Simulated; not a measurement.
# Calculated records

```
1T-ZrS2 bilayer (AB) in a perpendicular field
1.0
     3.59844    0.00000    0.00000
    -1.79922    3.11634    0.00000
     0.00000    0.00000   26.62617
S Zr
4 2
Direct
  0.66667 0.33333 0.33801
  0.33333 0.66667 0.44753
  0.00000 0.00000 0.55247
  0.66667 0.33333 0.66199
  0.00000 0.00000 0.39284
  0.33333 0.66667 0.60716
# method: plane-wave DFT, PBEsol-D3(BJ), built-in PAW (set soft_1); PAW set soft_1 (and 11 further levels or steps)
# program: unnamed code
# settings of one run: cutoff 420 eV, 18×18×1 k-mesh, smearing width 0.05 eV, 2 layers, stack 1T-ZrS2 bilayer (AB), PAW set soft 1
# cost: 18 runs, 6.7 min in all on 4 threads of Arm Neoverse V1, shared host (the runs of this entry)
# notes: The program’s warnings: xc potential rough in thin density. Across the functionals the thickness runs from 9.38 to 9.70 Å; those runs use a coarser k-mesh, so they are to be compared with each other. Semilocal functionals give gaps that are too small, and excitons are not included. Spin-orbit coupling is left out.
# gap without field: 0.705 eV
# ionisation energy, upper face: 6.28 eV
# electron affinity, upper face: 5.58 eV
# equivalent conductor thickness, atoms held: 9.65 Å
# equivalent conductor thickness, atoms relaxed: 9.92 Å
# equivalent conductor thickness, LDA: 9.70 Å
# equivalent conductor thickness, PBE: 9.62 Å
# equivalent conductor thickness, r2SCAN: 9.46 Å
# equivalent conductor thickness, HSE06: 9.38 Å
```

[Logs are printed without paths, hosts, clocks, repeated set-up lines and the standing remarks that a program may print on its own settings, such as how far it seeks lower states.]

[Hosts, paths, dates, database ids (printed as entryN), source tags and the programs' standing remarks are cut or masked in the printed files.]

[Maps of the electrostatic potential energy from the program leave out the sawtooth potential of an applied field or a dipole correction, so their vacuum need not be flat; planar profiles and work functions include it.]
